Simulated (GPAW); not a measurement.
**Work function of Li/Pt(100) at several levels**

Wanted: work functions and dipole of Li/Pt(100), with the cost of each level.

Main program and level: GPAW 26.7.0; GPAW, PAW setups; slab in vacuum, relaxation, in the first sound run; inputs show where later runs differ.

## (1) Starting point

The cell holds 5 atoms: 4 Pt and 1 Li. Cell: a = 2.772 Å, b = 2.772 Å, c = 25.840 Å, α = 90.0°, β = 90.0°, γ = 90.0°. Vacuum lies along c.

## (2) Relaxing the atoms

The atoms are relaxed first, since the surface dipole, and with it the work function, follows the positions of the outer layers. The lowest 2 atoms are held at bulk positions and keep their forces.

Input file run.py:

```python
import json
import numpy as np
from ase import Atoms
from ase.constraints import FixAtoms
from ase.optimize import BFGS
from gpaw import GPAW, PW

slab = Atoms(
    ['Pt', 'Pt', 'Pt', 'Pt', 'Li'],
    positions=[
        [1.38593, 1.38593, 9.00000],
        [0.00000, 0.00000, 10.96000],
        [1.38593, 1.38593, 12.92000],
        [0.00000, 0.00000, 14.88000],
        [1.38593, 1.38593, 16.84020]],
    cell=[[2.77186, 0.0, 0.0], [0.0, 2.77186, 0.0], [0.0, 0.0, 25.8402]],
    pbc=[True, True, False])

slab.calc = GPAW(mode=PW(400), xc='PBE', kpts={'size': (11, 11, 1), 'gamma': True},
                 occupations={'name': 'fermi-dirac', 'width': 0.1}, nbands='300%',
                 convergence={'density': 1e-05}, maxiter=200,
                 poissonsolver={'dipolelayer': 'xy'},
                 symmetry={'tolerance': 1e-3, 'extra_ids': [1, 1, 0, 0, 0]}, txt='slab.txt')
result = {}
slab.set_constraint(FixAtoms([0, 1]))
path = []
opt = BFGS(slab, maxstep=0.2)
opt.attach(lambda: path.append((slab.get_potential_energy(), slab.positions.tolist(), slab.get_forces().tolist())))
result['relaxed'] = bool(opt.run(fmax=0.03, steps=40))
result['path'] = path
energy = slab.get_potential_energy()
fermi = slab.calc.get_fermi_level()
v = slab.calc.get_electrostatic_potential().mean((0, 1)) - fermi
n = slab.calc.get_pseudo_density().mean((0, 1))
L = slab.cell[2, 2]
z = np.arange(len(v)) * L / len(v)
low, high = slab.positions[:, 2].min(), slab.positions[:, 2].max()
below, above = np.interp([low - 6.8, high + 6.8], z, v)
slopes = [np.interp(x, z, np.gradient(v, z)) for x in (low - 6.8, high + 6.8)]
eps = np.array([[slab.calc.get_eigenvalues(k, s) for k in range(len(slab.calc.get_ibz_k_points()))]
                for s in range(slab.calc.get_number_of_spins())]) - fermi
top, bottom = eps[eps < 0].max(), eps[eps > 0].min()
dipole = slab.get_dipole_moment()[2]
print(f'energy {energy:.4f} eV, Fermi level {fermi:.4f} eV, dipole {dipole:.5f} e A')
print(f'potential 6.8 A off the faces, from the Fermi level: lower {below:.4f} eV, upper {above:.4f} eV')
print(f'slope of the potential there: lower {slopes[0]:.5f}, upper {slopes[1]:.5f} eV/A')
print(f'nearest levels on the mesh: {top:.4f} and {bottom:.4f} eV')
print('magnetic moment', round(slab.get_magnetic_moment(), 3))
result.update(energy=energy, fermi=fermi, dipole=dipole, below=below, above=above, slopes=slopes, edges=[top, bottom],
              z=z.tolist(), v=v.tolist(), n=n.tolist(), positions=slab.positions.tolist(),
              forces=slab.get_forces(apply_constraint=False).tolist(), moments=slab.get_magnetic_moments().tolist())
json.dump(result, open('result.json', 'w'))
```

The run is started by

```bash
OMP_NUM_THREADS=1 OPENBLAS_NUM_THREADS=1 python run.py
```

The log of the run:

```text
Step          Energy          fmax
BFGS:    0      -27.121892        1.203241
BFGS:    1      -27.148330        1.035924
BFGS:    2      -27.250594        0.662974
BFGS:    3      -27.257163        0.580730
BFGS:    4      -27.274127        0.085073
BFGS:    5      -27.274442        0.040882
BFGS:    6      -27.274489        0.041547
BFGS:    7      -27.274881        0.043415
BFGS:    8      -27.275337        0.051913
BFGS:    9      -27.275517        0.031065
BFGS:   10      -27.275583        0.004811
energy -27.1661 eV, Fermi level 1.1371 eV, dipole 0.12767 e A
potential 6.8 A off the faces, from the Fermi level: lower 5.6340 eV, upper 2.6265 eV
slope of the potential there: lower -0.00005, upper 0.00019 eV/A
nearest levels on the mesh: -0.0016 and 0.0604 eV
magnetic moment 0.0
```

It took 42 min on 1 thread of Arm Neoverse V1, shared host; peak memory 0.31 GiB.

Step by step:

```tsv
step	energy less that of the first step (eV)	largest force (eV/Å)
1	0.0000	1.2032
2	-0.0269	1.0359
3	-0.1321	0.6630
4	-0.1386	0.5807
5	-0.1546	0.0851
6	-0.1547	0.0409
7	-0.1547	0.0415
8	-0.1552	0.0434
9	-0.1559	0.0519
10	-0.1563	0.0311
11	-0.1565	0.0048
```

The atoms that moved most (Å):

```tsv
atom	dx	dy	dz	length
Li5	0.000	0.000	-0.167	0.167
Pt4	0.000	0.000	0.138	0.138
Pt3	0.000	0.000	0.051	0.051
```

The relaxed structure:

```xyz
5
Lattice="2.7719 0.0000 0.0000 0.0000 2.7719 0.0000 0.0000 0.0000 25.8402" Properties=species:S:1:pos:R:3
Pt    1.3859    1.3859    9.0000
Pt    0.0000    0.0000   10.9600
Pt    1.3859    1.3859   12.9709
Pt    0.0000    0.0000   15.0179
Li    1.3859    1.3859   16.6730
```

Numbers from this step:

```
dipole along the normal                    : 0.1277 e·Å
levels nearest the Fermi level on the mesh : -0.001558, 0.06042 eV from the Fermi level
upper work function                        : 2.627 eV
lower work function                        : 5.634 eV
```

The electrostatic potential energy of an electron (without an applied field's), less the Fermi level, planar mean by z:

z (Å), electrostatic potential energy of an electron (without an applied field's), less the Fermi level, planar mean (eV) and a bar from the least value:
```
      0.0        4.1 ############################
      0.5        5.6 ##############################
      1.0        5.6 ##############################
      1.5        5.6 ##############################
      2.0        5.6 ##############################
      2.5        5.6 ##############################
      3.0        5.6 ##############################
      3.5        5.6 ##############################
      4.0        5.6 ##############################
      4.5        5.6 ##############################
      5.0        5.6 ##############################
      5.5        5.6 ##############################
      6.0        5.6 ##############################
      6.5        5.6 ##############################
      7.0        5.4 ##############################
      7.5        4.6 #############################
      8.0        1.5 ##########################
      8.5       -9.9 ##############
      9.0      -22.3 
      9.5      -10.6 #############
     10.0       -2.6 #####################
     10.5      -12.3 ###########
     11.0      -22.7 
     11.5       -9.7 ##############
     12.0       -2.3 ######################
     12.5      -11.8 ############
     13.0      -22.6 
     13.5       -9.9 ##############
     14.0       -1.7 ######################
     14.5      -10.0 #############
     15.0      -22.4 
     15.5      -11.1 ############
     16.0       -1.3 #######################
     16.5       -2.3 ######################
     17.0       -1.9 ######################
     17.5        0.4 ########################
     18.0        1.6 ##########################
     18.5        2.2 ##########################
     19.0        2.4 ###########################
     19.5        2.5 ###########################
     20.0        2.6 ###########################
     20.5        2.6 ###########################
     21.0        2.6 ###########################
     21.5        2.6 ###########################
     22.0        2.6 ###########################
     22.5        2.6 ###########################
     23.0        2.6 ###########################
     23.5        2.6 ###########################
     24.0        2.6 ###########################
     24.5        2.6 ###########################
     25.0        2.6 ###########################
     25.5        2.8 ###########################
```

The pseudo valence density, planar mean oscillates, so the rows of the table below give means over windows of 1.94 Å about each position, cut where the curve ends. Its maxima inside the range that stand out by 2 % of the span (Å: e/Å³): 9.0: 2.08, 11.0: 2.11, 12.9: 2.08, 15.1: 2.07. Its minima: 9.9: 0.436, 12.1: 0.408, 14.0: 0.373.

Pseudo valence density, planar mean against z; means over each step:

```tsv
z (Å)	pseudo valence density, planar mean (e/Å³)
4.85	7.3e-5
6.79	0.0173
8.73	0.988
10.67	1.06
12.61	1.05
14.55	1.03
16.49	0.198
18.43	0.0101
20.37	4.4e-4
22.31	1.5e-5
```

The relaxation lowered the energy of the cell by 0.157 eV (energies extrapolated to zero smearing; the optimiser's log prints free energies). The largest force left on a free atom is 0.0048 eV/Å.

## (3) The slab's potential

The work function is the vacuum plateau of the electrostatic potential less the Fermi level; a dipole layer lets the two faces have plateaus of their own.

This step: GPAW, PAW setups; slab in vacuum (GPAW 26.7.0).

run.py: that of step 2 with these lines changed.

```diff
@@ -3,4 +3,2 @@
 from ase import Atoms
-from ase.constraints import FixAtoms
-from ase.optimize import BFGS
 from gpaw import GPAW, PW
@@ -12,5 +10,5 @@
         [0.00000, 0.00000, 10.96000],
-        [1.38593, 1.38593, 12.92000],
-        [0.00000, 0.00000, 14.88000],
-        [1.38593, 1.38593, 16.84020]],
+        [1.38593, 1.38593, 12.97089],
+        [0.00000, 0.00000, 15.01787],
+        [1.38593, 1.38593, 16.67305]],
     cell=[[2.77186, 0.0, 0.0], [0.0, 2.77186, 0.0], [0.0, 0.0, 25.8402]],
@@ -22,10 +20,4 @@
                  poissonsolver={'dipolelayer': 'xy'},
-                 symmetry={'tolerance': 1e-3, 'extra_ids': [1, 1, 0, 0, 0]}, txt='slab.txt')
+                 symmetry={'tolerance': 1e-3}, txt='slab.txt')
 result = {}
-slab.set_constraint(FixAtoms([0, 1]))
-path = []
-opt = BFGS(slab, maxstep=0.2)
-opt.attach(lambda: path.append((slab.get_potential_energy(), slab.positions.tolist(), slab.get_forces().tolist())))
-result['relaxed'] = bool(opt.run(fmax=0.03, steps=40))
-result['path'] = path
 energy = slab.get_potential_energy()
```

The log of the run:

```text
energy -27.1661 eV, Fermi level 1.1372 eV, dipole 0.12774 e A
potential 6.8 A off the faces, from the Fermi level: lower 5.6340 eV, upper 2.6260 eV
slope of the potential there: lower -0.00006, upper 0.00020 eV/A
nearest levels on the mesh: -0.0016 and 0.0604 eV
magnetic moment 0.0
```

Run time: 5.6 min. Hardware: 1 thread; peak memory 0.3 GiB.

This step gave:

| Property | Result |
| --- | --- |
| levels nearest the Fermi level on the mesh | -0.001555, 0.06042 eV from the Fermi level |
| upper work function | 2.626 eV |

The electrostatic potential energy of an electron (without an applied field's), less the Fermi level, planar mean oscillates, so the rows of the table below give means over windows of 2.1 Å about each position, cut where the curve ends. Its maxima inside the range that stand out by 2 % of the span (Å: eV): 0.9: 5.63, 10.0: -2.58, 12.0: -2.18, 14.0: -1.69, 16.2: -0.919. Its minima: 9.0: -22.4, 11.0: -22.8, 12.9: -22.7, 15.0: -22.5, 16.7: -2.86.

The electrostatic potential energy of an electron (without an applied field's), less the Fermi level, planar mean by z; means over each step:

```tsv
z (Å)	electrostatic potential energy of an electron (without an applied field's), less the Fermi level, planar mean (eV)
1.05	5.50
3.15	5.63
5.25	5.63
7.35	3.51
9.45	-11.5
11.55	-11.7
13.65	-11.4
15.75	-9.15
17.85	0.785
19.95	2.57
22.05	2.62
24.15	2.63
```

The pseudo valence density, planar mean oscillates, so the rows of the table below give means over windows of 1.94 Å about each position, cut where the curve ends. Its maxima inside the range that stand out by 2 % of the span (Å: e/Å³): 9.0: 2.08, 11.0: 2.11, 12.9: 2.08, 15.1: 2.07. Its minima: 9.9: 0.436, 12.1: 0.408, 14.0: 0.373.

Table of pseudo valence density, planar mean by z; means over each step:

z (Å), pseudo valence density, planar mean (e/Å³) and a bar:
```
     4.85       0.00 
     6.79       0.02 
     8.73       0.99 ############################
    10.67       1.06 ##############################
    12.61       1.05 ##############################
    14.55       1.03 #############################
    16.49       0.20 ######
    18.43       0.01 
    20.37       0.00 
    22.31       0.00
```

The potential is flat to 2.0e-4 eV/Å where it is read, so the vacuum is wide enough.

## (4) OptPBE vdW: xc = "optPBE-vdW"

The same geometry under optPBE-vdW, to see how far the functional moves the levels against the vacuum (the van der Waals functionals take revPBE setups).

run.py: that of step 3 with these lines changed.

```diff
@@ -16,3 +16,3 @@
 
-slab.calc = GPAW(mode=PW(400), xc='PBE', kpts={'size': (11, 11, 1), 'gamma': True},
+slab.calc = GPAW(mode=PW(400), xc='optPBE-vdW', kpts={'size': (11, 11, 1), 'gamma': True},
                  occupations={'name': 'fermi-dirac', 'width': 0.1}, nbands='300%',
```

The log of the run:

```text
energy -93.6143 eV, Fermi level 1.0343 eV, dipole 0.12640 e A
potential 6.8 A off the faces, from the Fermi level: lower 5.7865 eV, upper 2.8101 eV
slope of the potential there: lower -0.00007, upper 0.00030 eV/A
nearest levels on the mesh: -0.0069 and 0.0547 eV
magnetic moment 0.0
```

Run time: 6.2 min. Hardware: 1 thread; peak memory 0.43 GiB.

This step gave:

| Quantity | Value |
| --- | --- |
| dipole along the normal | 0.1264 e·Å |
| levels nearest the Fermi level on the mesh | -0.006895, 0.05469 eV from the Fermi level |
| upper work function | 2.810 eV |
| lower work function | 5.786 eV |

The electrostatic potential energy of an electron (without an applied field's), less the Fermi level, planar mean oscillates, so the rows of the table below give means over windows of 2.1 Å about each position, cut where the curve ends. Its maxima inside the range that stand out by 2 % of the span (Å: eV): 0.9: 5.79, 10.0: -2.63, 12.0: -2.21, 14.0: -1.76, 16.2: -0.989. Its minima: 9.0: -22.3, 11.0: -22.7, 12.9: -22.5, 15.0: -22.4, 16.7: -2.92.

The electrostatic potential energy of an electron (without an applied field's), less the Fermi level, planar mean by z; means over each step:

```tsv
z (Å)	electrostatic potential energy of an electron (without an applied field's), less the Fermi level, planar mean (eV)
1.05	5.65
3.15	5.79
5.25	5.78
7.35	3.59
9.45	-11.5
11.55	-11.7
13.65	-11.4
15.75	-9.15
17.85	0.825
19.95	2.73
22.05	2.81
24.15	2.81
```

The pseudo valence density, planar mean oscillates, so the rows of the table below give means over windows of 1.94 Å about each position, cut where the curve ends. Its maxima inside the range that stand out by 2 % of the span (Å: e/Å³): 9.0: 2.08, 11.0: 2.12, 12.9: 2.09, 15.1: 2.08. Its minima: 9.9: 0.432, 12.1: 0.404, 14.0: 0.369.

Table of pseudo valence density, planar mean by z; means over each step:

z (Å), pseudo valence density, planar mean (e/Å³) and a bar:
```
     4.85       0.00 
     6.79       0.02 
     8.73       0.99 ############################
    10.67       1.06 ##############################
    12.61       1.05 ##############################
    14.55       1.03 #############################
    16.49       0.20 ######
    18.43       0.01 
    20.37       0.00 
    22.31       0.00
```

Force by atom:

```tsv
atom	x (eV/Å)	y (eV/Å)	z (eV/Å)	size
Pt1	0.000	0.000	-0.616	0.616
Pt2	0.000	0.000	0.092	0.092
Pt3	0.000	0.000	0.002	0.002
Pt4	0.000	0.000	0.424	0.424
Li5	0.000	0.000	0.098	0.098
```

The upper face's work function is 2.810 eV, against 2.626 eV in the first plane-wave PBE run at this geometry.

## (5) Self-consistent run: xc = "revPBE"

The same geometry under revPBE, to see how far the functional moves the levels against the vacuum.

run.py: that of step 4 with these lines changed.

```diff
@@ -16,3 +16,3 @@
 
-slab.calc = GPAW(mode=PW(400), xc='optPBE-vdW', kpts={'size': (11, 11, 1), 'gamma': True},
+slab.calc = GPAW(mode=PW(400), xc='revPBE', kpts={'size': (11, 11, 1), 'gamma': True},
                  occupations={'name': 'fermi-dirac', 'width': 0.1}, nbands='300%',
```

The log of the run:

```text
energy -25.0083 eV, Fermi level 1.2343 eV, dipole 0.12548 e A
potential 6.8 A off the faces, from the Fermi level: lower 5.4892 eV, upper 2.5345 eV
slope of the potential there: lower -0.00000, upper 0.00022 eV/A
nearest levels on the mesh: -0.0027 and 0.0593 eV
magnetic moment 0.0
```

The job ended after 6 min (1 thread; peak memory 0.3 GiB).

This step gave:

| Item | Value |
| --- | --- |
| dipole along the normal | 0.1255 e·Å |
| levels nearest the Fermi level on the mesh | -0.002744, 0.05925 eV from the Fermi level |
| upper work function | 2.534 eV |
| lower work function | 5.489 eV |

The electrostatic potential energy of an electron (without an applied field's), less the Fermi level, planar mean oscillates, so the rows of the table below give means over windows of 2.1 Å about each position, cut where the curve ends. Its maxima inside the range that stand out by 2 % of the span (Å: eV): 3.4: 5.49, 10.0: -2.65, 12.0: -2.24, 14.0: -1.77, 16.2: -1.02. Its minima: 9.0: -22.4, 11.0: -22.9, 12.9: -22.7, 15.0: -22.5, 16.7: -2.96.

Table of electrostatic potential energy of an electron (without an applied field's), less the Fermi level, planar mean by z; means over each step:

```tsv
z (Å)	electrostatic potential energy of an electron (without an applied field's), less the Fermi level, planar mean (eV)
1.05	5.36
3.15	5.49
5.25	5.48
7.35	3.39
9.45	-11.6
11.55	-11.8
13.65	-11.5
15.75	-9.23
17.85	0.689
19.95	2.47
22.05	2.53
24.15	2.53
```

The upper face's work function is 2.534 eV, against 2.626 eV in the first plane-wave PBE run at this geometry.

## (6) Self-consistent run: xc = "LDA"

The same geometry under LDA, to see how far the functional moves the levels against the vacuum.

run.py: that of step 5 with these lines changed.

```diff
@@ -16,3 +16,3 @@
 
-slab.calc = GPAW(mode=PW(400), xc='revPBE', kpts={'size': (11, 11, 1), 'gamma': True},
+slab.calc = GPAW(mode=PW(400), xc='LDA', kpts={'size': (11, 11, 1), 'gamma': True},
                  occupations={'name': 'fermi-dirac', 'width': 0.1}, nbands='300%',
```

The log of the run:

```text
energy -32.6984 eV, Fermi level 0.8523 eV, dipole 0.13819 e A
potential 6.8 A off the faces, from the Fermi level: lower 6.0178 eV, upper 2.7638 eV
slope of the potential there: lower -0.00006, upper 0.00018 eV/A
nearest levels on the mesh: -0.0055 and 0.0004 eV
magnetic moment 0.0
```

Elapsed: 5.3 min, on 1 thread; peak memory 0.3 GiB.

This step gave:

* dipole along the normal: 0.1382 e·Å
* levels nearest the Fermi level on the mesh: -0.005453, 3.87e-4 eV from the Fermi level
* upper work function: 2.764 eV
* lower work function: 6.018 eV

The upper face's work function is 2.764 eV, against 2.626 eV in the first plane-wave PBE run at this geometry.

(Part 1 of 2 ends here.)

[Logs are printed without paths, hosts, clocks, repeated set-up lines and the standing remarks that a program may print on its own settings, such as how far it seeks lower states.]

[Hosts, paths, dates, database ids (printed as entryN), source tags and the programs' standing remarks are cut or masked in the printed files.]
